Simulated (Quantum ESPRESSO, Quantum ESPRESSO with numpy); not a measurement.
# AlAs: band edges, effective masses and transport, part 5 of 5

How do electrons and holes move in AlAs? Find the band edges, their curvature and the transport coefficients against doping.

Quantum ESPRESSO 7.5; DFT PBEsol, scalar-relativistic, plane waves, GBRV ultrasoft pseudopotentials.

So far, gap on the ground-state mesh (eV): step 2 (a first look on a coarse mesh) 1.31; step 3 (relaxing the structure) 1.33. The relaxed cell has a = 5.679 Å (conventional setting).

## Step 7: Effective masses

The curvature is taken from levels at small steps around each extremum, in 13 directions and at two step lengths.

The input, bands.in:

```
&CONTROL
  verbosity = 'high'
  calculation = 'bands'
  prefix      = 'x'
  outdir      = './tmp'
  pseudo_dir  = './pseudo'
/
&SYSTEM
  nbnd = 12
  ibrav       = 0
  nat         = 2
  ntyp        = 2
  ecutwfc     = 40.0
  ecutrho     = 240.0
  occupations = 'fixed'
/
&ELECTRONS
  diago_full_acc = .true.
  diago_thr_init = 1.0d-9
  conv_thr         = 1.0d-12
  mixing_beta      = 0.7
  electron_maxstep = 100
/
ATOMIC_SPECIES
 Al     26.9815  Al.upf
 As     74.9216  As.upf
CELL_PARAMETERS angstrom
     0.000000000    2.839709322    2.839709322
     2.839709322    0.000000000    2.839709322
     2.839709322    2.839709322    0.000000000
ATOMIC_POSITIONS crystal
 Al     0.000000000   0.000000000   0.000000000
 As     0.250000000   0.250000000   0.250000000
K_POINTS crystal
 212
   0.000000000 -0.500000000 -0.500000000 1
   0.000000000 -0.481921849 -0.481921849 1
   0.018078151 -0.500000000 -0.481921849 1
   0.018078151 -0.481921849 -0.500000000 1
   0.012783183 -0.487216817 -0.474433634 1
  -0.012783183 -0.487216817 -0.500000000 1
   0.012783183 -0.474433634 -0.487216817 1
  -0.012783183 -0.500000000 -0.487216817 1
      [... 204 more points cut here ...]
```

On the command line:

```sh
$ OMP_NUM_THREADS=1 mpirun -n 8 pw.x -nk 8 -in bands.in > bands.out
```

What it wrote:

```text
[banner, memory and clock lines left out]
Program PWSCF v.7.5

     Atomic positions and unit cell read from directory:
     ./tmp/x.save/

     Message from routine setup:
     using ibrav=0 with symmetry is DISCOURAGED, use correct ibrav instead

     G-vector sticks info

     bravais-lattice index     =            0
     lattice parameter (alat)  =       7.5891  a.u.
     unit-cell volume          =     309.0639 (a.u.)^3
     number of atoms/cell      =            2
     number of atomic types    =            2
     number of electrons       =         8.00
     number of Kohn-Sham states=           12
     kinetic-energy cutoff     =      40.0000  Ry
     charge density cutoff     =     240.0000  Ry
     Exchange-correlation= SLA  PW   PSX  PSC
                           (   1   4  10   8   0   0   0)

     celldm(1)=   7.589056  celldm(2)=   0.000000  celldm(3)=   0.000000
     celldm(4)=   0.000000  celldm(5)=   0.000000  celldm(6)=   0.000000

     crystal axes: (cart. coord. in units of alat)
               a(1) = (   0.000000   0.707107   0.707107 )
               a(2) = (   0.707107   0.000000   0.707107 )
               a(3) = (   0.707107   0.707107   0.000000 )

     reciprocal axes: (cart. coord. in units 2 pi/alat)
               b(1) = ( -0.707107  0.707107  0.707107 )
               b(2) = (  0.707107 -0.707107  0.707107 )
               b(3) = (  0.707107  0.707107 -0.707107 )

     PseudoPot. # 1 for Al read from file:
     ./pseudo/Al.upf
     Pseudo is Ultrasoft + core correction, Zval =  3.0
     Using radial grid of  893 points,  3 beta functions with:
                l(1) =   0
                l(2) =   1
                l(3) =   2
     Q(r) pseudized with  8 coefficients,  rinner =    0.900   0.900   0.900
                                                       0.900   0.900

     PseudoPot. # 2 for As read from file:
     ./pseudo/As.upf
     Pseudo is Ultrasoft + core correction, Zval =  5.0
     Using radial grid of  875 points,  6 beta functions with:
                l(1) =   0
                l(2) =   0
                l(3) =   1
                l(4) =   1
                l(5) =   2
                l(6) =   2
     Q(r) pseudized with  8 coefficients,  rinner =    1.300   1.300   1.300
                                                       1.300   1.300

     atomic species   valence    mass     pseudopotential
     Al                3.00    26.98150     Al( 1.00)
     As                5.00    74.92160     As( 1.00)

     24 Sym. Ops. (no inversion) found

   Cartesian axes

     site n.     atom                  positions (alat units)
         1        Al     tau(   1) = (   0.0000000   0.0000000   0.0000000  )
         2        As     tau(   2) = (   0.3535534   0.3535534   0.3535534  )

   Crystallographic axes

     site n.     atom                  positions (cryst. coord.)
         1        Al     tau(   1) = (  0.0000000  0.0000000  0.0000000  )
         2        As     tau(   2) = (  0.2500000  0.2500000  0.2500000  )

     number of k points=   212
                       cart. coord. in units 2pi/alat
        k(    1) = (  -0.7071068   0.0000000   0.0000000), wk =   0.0094340
        k(    2) = (  -0.6815404  -0.0000000   0.0000000), wk =   0.0094340
        k(    3) = (  -0.7071068   0.0255664   0.0000000), wk =   0.0094340
        k(    4) = (  -0.7071068   0.0000000   0.0255664), wk =   0.0094340
        k(    5) = (  -0.6890286   0.0180782  -0.0000000), wk =   0.0094340
        k(    6) = (  -0.6890286  -0.0180782   0.0000000), wk =   0.0094340
        [...]

                       cryst. coord.
        k(    1) = (   0.0000000  -0.5000000  -0.5000000), wk =   0.0094340
        k(    2) = (  -0.0000000  -0.4819218  -0.4819218), wk =   0.0094340
        k(    3) = (   0.0180782  -0.5000000  -0.4819218), wk =   0.0094340
        k(    4) = (   0.0180782  -0.4819218  -0.5000000), wk =   0.0094340
        k(    5) = (   0.0127832  -0.4872168  -0.4744336), wk =   0.0094340
        k(    6) = (  -0.0127832  -0.4872168  -0.5000000), wk =   0.0094340
        [...]

     Dense  grid:    19579 G-vectors     FFT dimensions: (  40,  40,  40)

     Smooth grid:    10489 G-vectors     FFT dimensions: (  32,  32,  32)

     Dynamical RAM for                 wfc:       0.24 MB

     Dynamical RAM for     wfc (w. buffer):       0.24 MB

     Dynamical RAM for           str. fact:       0.60 MB

     Dynamical RAM for           local pot:       0.00 MB

     Dynamical RAM for          nlocal pot:       0.54 MB

     Dynamical RAM for                qrad:       2.49 MB

     Dynamical RAM for          rho,v,vnew:       2.36 MB

     Dynamical RAM for           G-vectors:       1.20 MB

     Dynamical RAM for          h,s,v(r/c):       0.03 MB

     Dynamical RAM for          <psi|beta>:       0.00 MB

     Dynamical RAM for                 psi:       0.48 MB

     Dynamical RAM for                hpsi:       0.48 MB

     Dynamical RAM for                spsi:       0.48 MB

     Dynamical RAM for      wfcinit/wfcrot:       0.49 MB

     Dynamical RAM for           addusdens:       7.24 MB

     The potential is recalculated from file :
     ./tmp/x.save/charge-density

     Starting wfcs are    8 randomized atomic wfcs +    4 random wfcs

     Band Structure Calculation
     Davidson diagonalization with overlap

     Computing kpt #:     1  of    27 on this pool

     Computing kpt #:     2  of    27 on this pool

     Computing kpt #:     3  of    27 on this pool

     Computing kpt #:     4  of    27 on this pool
     c_bands:  1 eigenvalues not converged

     Computing kpt #:     5  of    27 on this pool

     Computing kpt #:     6  of    27 on this pool

     Computing kpt #:     7  of    27 on this pool

     Computing kpt #:     8  of    27 on this pool

     Computing kpt #:     9  of    27 on this pool

     Computing kpt #:    10  of    27 on this pool

     Computing kpt #:    11  of    27 on this pool

     Computing kpt #:    12  of    27 on this pool

     Computing kpt #:    13  of    27 on this pool

     Computing kpt #:    14  of    27 on this pool

     Computing kpt #:    15  of    27 on this pool

     Computing kpt #:    16  of    27 on this pool

[...]
Computing kpt #:    20  of    27 on this pool

     Computing kpt #:    21  of    27 on this pool

     Computing kpt #:    22  of    27 on this pool

     Computing kpt #:    23  of    27 on this pool

     Computing kpt #:    24  of    27 on this pool

     Computing kpt #:    25  of    27 on this pool

     Computing kpt #:    26  of    27 on this pool

     Computing kpt #:    27  of    27 on this pool

     ethr =  1.00E-09,  avg # of iterations = 80.9

     End of band structure calculation

          k =-0.7071 0.0000 0.0000 (  1298 PWs)   bands (ev):

    -5.2142  -0.7364   2.5131   2.5131   6.0254   6.8950  14.8926  14.8926
    16.2068  17.2474  17.2474  17.7826

          k =-0.6815-0.0000 0.0000 (  1310 PWs)   bands (ev):

    -5.2248  -0.7205   2.5176   2.5176   6.0327   6.9031  14.8420  14.8420
    16.1370  17.3021  17.3021  17.6695

          k =-0.7071 0.0256 0.0000 (  1308 PWs)   bands (ev):

    -5.2138  -0.7330   2.4983   2.5017   6.0515   6.9217  14.8195  14.8837
    16.0964  17.1965  17.2034  17.9486

          k =-0.7071 0.0000 0.0256 (  1308 PWs)   bands (ev):

    -5.2138  -0.7330   2.4983   2.5017   6.0515   6.9217  14.8195  14.8837
    16.0964  17.1965  17.2034  17.9486

     [... levels at further points cut ...]
          k = 0.0111-0.0111-0.0111 (  1363 PWs)   bands (ev):

    -7.1621   4.6536   4.6899   4.6899   6.5941   8.9233   8.9270   8.9270
    13.3374  13.6808  13.6808  16.0007

     XML data file, pseudopotentials, collected wavefunctions
```

Wall time 14 s (8 MPI ranks of Arm Neoverse V2, shared host); peak memory 0.08 GiB; 78 s of CPU time.

This step gave:

```
gap                             : 1.333 eV
least direct gap at the extrema : 1.870 eV
```

Principal masses from central differences at 0.008 and 0.03 1/Å; none where several bands meet, where no mass tensor could be fitted or where the gap at the point is too small for a parabola; 0.04 and 0.08 1/Å away from Γ, extrapolated to zero step, since the plane-wave count jumps with k. Band extrema:

| band | point | k1 | k2 | k3 | valleys in the zone | degeneracy | E - E_VBM (eV) | direct gap there (eV) | m1 (m_e) | m2 (m_e) | m3 (m_e) | DOS mass of one valley (m_e) | conductivity mass (m_e) | non-parabolicity (1/eV) |
| --- | --- | --- | --- | --- | --- | --- | --- | --- | --- | --- | --- | --- | --- | --- |
| conduction | X | 0 | -0.5 | -0.5 | 3 | 1 | 1.333 | 3.512 | 0.233 | 0.233 | 0.839 | 0.357 | 0.307 | - |
| conduction | Γ | 0 | 0 | 0 | 1 | 1 | 1.87 | 1.87 | 0.106 | 0.106 | 0.106 | 0.106 | 0.106 | 0.67 |
| conduction | L | 0 | 0 | -0.5 | 4 | 1 | 2.019 | 2.846 | 0.139 | 0.139 | 1.66 | 0.318 | 0.2 | - |
| valence | Γ | 0 | 0 | 0 | 1 | 3 | 0 | 1.87 | - | - | - | - | - | - |

Cartesian directions of the cell. Directional masses, by row:

| band | point | branch from the edge | offset from the edge (eV) | m along 100 (m_e) | m along 010 (m_e) | m along 001 (m_e) | m along 110 (m_e) | m along 101 (m_e) | m along 011 (m_e) | m along 111 (m_e) |
| --- | --- | --- | --- | --- | --- | --- | --- | --- | --- | --- |
| conduction | X | 1 | 0 | 0.84 | 0.233 | 0.233 | 0.365 | 0.365 | 0.234 | 0.307 |
| conduction | Γ | 1 | 0 | 0.105 | 0.105 | 0.105 | 0.106 | 0.106 | 0.106 | 0.106 |
| conduction | L | 1 | 0 | 0.2 | 0.2 | 0.2 | 0.357 | 0.139 | 0.139 | 0.155 |
| valence | Γ | 1 | 0 | 0.471 | 0.471 | 0.471 | 5.02 | 5.02 | 5.02 | 1.19 |
| valence | Γ | 2 | 0 | 0.471 | 0.471 | 0.471 | 0.471 | 0.471 | 0.471 | 1.19 |
| valence | Γ | 3 | 0 | 0.11 | 0.11 | 0.11 | 0.0911 | 0.0911 | 0.0911 | 0.0861 |

The band alignment (eV, zero at the valence-band maximum):

|  | energy (eV) |
| --- | --- |
| conduction X | 1.33 |
| conduction Γ | 1.87 |
| conduction L | 2.02 |
| valence Γ | 0.00 |
| valence Γ | 0.00 |
| valence Γ | 0.00 |

The refined gap is 1.333 eV, within a few meV of the value on the ground-state mesh. The valence top is threefold here, which spin–orbit coupling would split.

## Step 8: Transport from the interpolated bands

Boltzmann transport with one relaxation time: doping only moves the chemical potential, and τ drops out of the Seebeck and Hall coefficients.

This step: DFT PBEsol, scalar-relativistic, plane waves, GBRV ultrasoft pseudopotentials (Quantum ESPRESSO with numpy post-processing).

This step gave:

```
hole density-of-states mass at 300 K     : 1.84 m_e, all valleys
electron density-of-states mass at 300 K : 0.754 m_e, all valleys; rough where light
gap used                                 : 1.333 eV
```

Rigid bands, constant relaxation time; rows that the mesh does not resolve are left out; x, y and z agree. Transport, by row, the first 40 of 48 rows:

| T (K) | doping (cm^-3, + holes) | mu - E_VBM (eV) | S x (uV/K) | sigma/tau x (1/(Ω m s)) | kappa_e/tau x (W/(m K s)) | S² sigma/tau x (W/(m K² s)) | R_H, B along z (cm³/C) | Lorenz number (1e-8 V²/K²) | conductivity mass (m_e) | minority/majority carriers | mean S with tau ~ 1/DOS (uV/K) |
| --- | --- | --- | --- | --- | --- | --- | --- | --- | --- | --- | --- |
| 300 | -1.00e21 | 1.739 | -28.3 | 6.62e19 | 4.83e14 | 5.32e10 | -0.0044 | 2.43 | 0.426 | 3.80e-31 | -10.4 |
| 300 | -3.00e20 | 1.531 | -53.6 | 2.26e19 | 1.58e14 | 6.48e10 | -0.0178 | 2.33 | 0.375 | 4.00e-27 | -28.7 |
| 300 | -1.00e20 | 1.428 | -98.7 | 8.13e18 | 5.29e13 | 7.91e10 | -0.0558 | 2.17 | 0.347 | 6.50e-25 | -63.5 |
| 300 | -3.00e19 | 1.364 | -174.3 | 2.57e18 | 1.52e13 | 7.82e10 | -0.187 | 1.97 | 0.328 | 2.60e-23 | -130.9 |
| 300 | -1.00e19 | 1.325 | -259.2 | 8.76e17 | 4.95e12 | 5.89e10 | -0.56 | 1.88 | 0.322 | 3.40e-22 | -212 |
| 300 | -3.00e18 | 1.29 | -359.3 | 2.65e17 | 1.47e12 | 3.42e10 | -1.86 | 1.85 | 0.319 | 4.40e-21 | -310.3 |
| 300 | -1.00e18 | 1.261 | -452.9 | 8.85e16 | 4.88e11 | 1.82e10 | -5.59 | 1.84 | 0.318 | 4.10e-20 | -403.3 |
| 300 | -1.00e17 | 1.201 | -650.8 | 8.86e15 | 4.87e10 | 3.75e9 | -55.9 | 1.83 | 0.318 | 4.20e-18 | -600.9 |
| 300 | 1.00e17 | 0.1665 | 786.8 | 6.02e15 | 2.98e10 | 3.73e9 | 62 | 1.65 | 0.468 | 4.20e-18 | 739 |
| 300 | 1.00e18 | 0.1069 | 588.4 | 6.02e16 | 2.98e11 | 2.09e10 | 6.19 | 1.65 | 0.468 | 4.20e-20 | 540.9 |
| 300 | 3.00e18 | 0.0782 | 493.8 | 1.81e17 | 8.95e11 | 4.41e10 | 2.06 | 1.65 | 0.468 | 4.60e-21 | 446.9 |
| 300 | 1.00e19 | 0.0462 | 390.4 | 6.04e17 | 2.99e12 | 9.21e10 | 0.615 | 1.65 | 0.466 | 4.00e-22 | 345.2 |
| 300 | 3.00e19 | 0.0154 | 296.6 | 1.82e18 | 9.08e12 | 1.60e11 | 0.202 | 1.66 | 0.464 | 4.10e-23 | 256 |
| 300 | 1.00e20 | -0.0239 | 195.5 | 6.12e18 | 3.16e13 | 2.34e11 | 0.0582 | 1.72 | 0.46 | 2.70e-24 | 165.7 |
| 300 | 3.00e20 | -0.0756 | 110.4 | 1.80e19 | 1.05e14 | 2.19e11 | 0.0182 | 1.96 | 0.47 | 1.20e-25 | 87.1 |
| 300 | 1.00e21 | -0.183 | 52.9 | 5.37e19 | 3.76e14 | 1.50e11 | 0.00501 | 2.33 | 0.525 | 5.70e-28 | 31 |
| 600 | -1.00e21 | 1.731 | -57.5 | 6.59e19 | 9.55e14 | 2.18e11 | -0.00435 | 2.41 | 0.428 | 5.50e-16 | -23.5 |
| 600 | -3.00e20 | 1.518 | -102.6 | 2.21e19 | 2.90e14 | 2.33e11 | -0.0174 | 2.19 | 0.382 | 1.10e-13 | -61 |
| 600 | -1.00e20 | 1.403 | -169.7 | 7.82e18 | 9.48e13 | 2.25e11 | -0.0546 | 2.02 | 0.36 | 3.10e-12 | -121.2 |
| 600 | -3.00e19 | 1.318 | -260.9 | 2.42e18 | 2.79e13 | 1.65e11 | -0.184 | 1.92 | 0.35 | 5.40e-11 | -208.5 |
| 600 | -1.00e19 | 1.254 | -351.7 | 8.14e17 | 9.22e12 | 1.01e11 | -0.554 | 1.89 | 0.346 | 5.60e-10 | -297.9 |
| 600 | -3.00e18 | 1.19 | -454 | 2.45e17 | 2.76e12 | 5.06e10 | -1.85 | 1.87 | 0.345 | 6.50e-9 | -399.7 |
| 600 | -1.00e18 | 1.132 | -548.2 | 8.19e16 | 9.19e11 | 2.46e10 | -5.54 | 1.87 | 0.344 | 5.90e-8 | -493.8 |
| 600 | -1.00e17 | 1.013 | -746.5 | 8.19e15 | 9.20e10 | 4.56e9 | -55.4 | 1.87 | 0.344 | 6.00e-6 | -691.9 |
| 600 | 1.00e17 | 0.3905 | 862.4 | 5.82e15 | 5.90e10 | 4.33e9 | 55.5 | 1.69 | 0.484 | 6.00e-6 | 823.6 |
| 600 | 1.00e18 | 0.2714 | 664 | 5.82e16 | 5.88e11 | 2.57e10 | 5.55 | 1.68 | 0.484 | 6.00e-8 | 625.4 |
| 600 | 3.00e18 | 0.2144 | 569.4 | 1.74e17 | 1.77e12 | 5.66e10 | 1.85 | 1.69 | 0.484 | 6.60e-9 | 530.8 |
| 600 | 1.00e19 | 0.1515 | 465.8 | 5.82e17 | 5.90e12 | 1.26e11 | 0.554 | 1.69 | 0.485 | 5.90e-10 | 427.4 |
| 600 | 3.00e19 | 0.093 | 371.6 | 1.74e18 | 1.78e13 | 2.41e11 | 0.184 | 1.7 | 0.485 | 6.30e-11 | 333.7 |
| 600 | 1.00e20 | 0.0245 | 269.6 | 5.78e18 | 6.06e13 | 4.20e11 | 0.0545 | 1.75 | 0.488 | 5.00e-12 | 233 |
| 600 | 3.00e20 | -0.05 | 180.8 | 1.70e19 | 1.90e14 | 5.55e11 | 0.0176 | 1.87 | 0.498 | 4.00e-13 | 145.5 |
| 600 | 1.00e21 | -0.1716 | 101 | 5.29e19 | 6.75e14 | 5.40e11 | 0.00495 | 2.13 | 0.533 | 1.10e-14 | 68.6 |
| 900 | -1.00e21 | 1.717 | -87.8 | 6.56e19 | 1.44e15 | 5.06e11 | -0.00429 | 2.45 | 0.43 | 8.70e-11 | -39 |
| 900 | -3.00e20 | 1.495 | -145.2 | 2.15e19 | 4.21e14 | 4.54e11 | -0.0168 | 2.17 | 0.393 | 5.10e-9 | -91.8 |
| 900 | -1.00e20 | 1.363 | -221.4 | 7.51e18 | 1.37e14 | 3.68e11 | -0.0528 | 2.03 | 0.375 | 8.30e-8 | -164.5 |
| 900 | -3.00e19 | 1.252 | -317.6 | 2.30e18 | 4.07e13 | 2.32e11 | -0.178 | 1.97 | 0.368 | 1.20e-6 | -258.8 |
| 900 | -1.00e19 | 1.161 | -410 | 7.71e17 | 1.35e13 | 1.30e11 | -0.537 | 1.95 | 0.366 | 1.10e-5 | -350.6 |
| 900 | -3.00e18 | 1.066 | -512.8 | 2.32e17 | 4.12e12 | 6.10e10 | -1.79 | 1.97 | 0.365 | 1.30e-4 | -453.2 |
| 900 | -1.00e18 | 0.9803 | -605.7 | 7.75e16 | 1.56e12 | 2.84e10 | -5.37 | 2.24 | 0.364 | 0.0012 | -547.1 |
| 900 | -1.00e17 | 0.8092 | -675.6 | 9.13e15 | 1.94e12 | 4.17e9 | -40.7 | 23.6 | - | 0.095 | -705.2 |

Mean of the diagonal. Table of Seebeck coefficient by p-type doping:

| p-type doping (cm^-3) | 300 K (μV/K) | 600 K (μV/K) | 900 K (μV/K) |
| --- | --- | --- | --- |
| 1.0e17 | 787 | 862 | 681 |
| 1.0e18 | 588 | 664 | 711 |
| 3.0e18 | 494 | 569 | 619 |
| 1.0e19 | 390 | 466 | 516 |
| 3.0e19 | 297 | 372 | 422 |
| 1.0e20 | 196 | 270 | 319 |
| 3.0e20 | 110 | 181 | 229 |
| 1.0e21 | 52.9 | 101 | 140 |

The density of states by energy, zero at the valence-band maximum; read off at these points:

| energy (eV) | density of states (states/eV/cell) |
| --- | --- |
| -1.5 | 1.64 |
| -1.4 | 1.56 |
| -1.3 | 1.52 |
| -1.2 | 1.59 |
| -1.1 | 1.48 |
| -1.0 | 1.52 |
| -0.9 | 1.47 |
| -0.8 | 1.32 |
| -0.7 | 1.02 |
| -0.6 | 0.888 |
| -0.5 | 0.705 |
| -0.4 | 0.56 |
| -0.3 | 0.493 |
| -0.2 | 0.408 |
| -0.1 | 0.236 |
| 0.0 | 0.019 |
| 0.1 | 0 |
| 0.2 | 0 |
| 0.3 | 0 |
| 0.4 | 0 |
| 0.5 | 0 |
| 0.6 | 0 |
| 0.7 | 0 |
| 0.8 | 0 |
| 0.9 | 0 |
| 1.0 | 0 |
| 1.1 | 0 |
| 1.2 | 0 |
| 1.3 | 0 |
| 1.4 | 0.0530 |
| 1.5 | 0.095 |
| 1.6 | 0.122 |
| 1.7 | 0.195 |
| 1.8 | 0.271 |
| 1.9 | 0.290 |
| 2.0 | 0.328 |
| 2.1 | 0.427 |
| 2.2 | 0.545 |
| 2.3 | 0.629 |
| 2.4 | 0.814 |
| 2.5 | 0.886 |
| 2.6 | 1.04 |
| 2.7 | 1.25 |
| 2.8 | 1.47 |

Settings: bands on 18×18×18 points, 1247 star functions (5 a point), sums on 108×108×108; no shift of the gap.

The thermal density-of-states mass of electrons, 0.75 mₑ, agrees with 0.74 mₑ from the curvature and the valley count.

## Step 9: Results

```json
{
 "gap": "1.333 eV, indirect",
 "valence-band maximum": "Γ",
 "conduction-band minimum": "X",
 "electron masses (mₑ)": "0.233, 0.233, 0.839",
 "electron valleys": "3",
 "hole masses along [100], from the top branch down (mₑ)": "0.471, 0.471, 0.11",
 "hole masses along [111], from the top branch down (mₑ)": "1.19, 1.19, 0.0861",
 "Seebeck coefficient at 300 K, n-type 1e19 cm⁻³ (x, y, z)": "-259, -259, -259 µV/K",
 "Seebeck coefficient at 300 K, p-type 1e19 cm⁻³ (x, y, z)": "390, 390, 390 µV/K"
}
```

AlAs has an indirect gap of 1.33 eV at this level, from Γ to X, with conductivity masses of 0.31 mₑ (from the curvature) for electrons and 0.47 mₑ (thermal average) for holes. The conduction valley is strongly anisotropic: its heaviest mass is 3.6 times its lightest. The valence top is 3-fold degenerate, so holes have several branches whose masses depend on direction. Spin–orbit coupling, left out here, would split a branch off, which lowers the hole density of states and the p-type Seebeck coefficient. At 1e20 cm⁻³ and 300 K the power factor over τ is larger for holes, by a factor of 3.0; equal relaxation times are assumed, which favours heavy bands. Between 1e17 and 1e18 cm⁻³ the Seebeck coefficient of holes falls by 198 µV/K, the (k/e) ln 10 = 198 µV/K a decade of a non-degenerate gas. Semilocal functionals usually give gaps that are too small, and light masses that are too light along with them. Spin–orbit coupling is left out, which can shift and split bands of the heavier elements.

[Launcher and loader lines and one remark on files are left out of these logs.]

[Logs are printed without paths, hosts, clocks, repeated set-up lines and the standing remarks that a program may print on its own settings, such as how far it seeks lower states.]

[Hosts, paths, dates, database ids (printed as entryN), source tags and the programs' standing remarks are cut or masked in the printed files.]
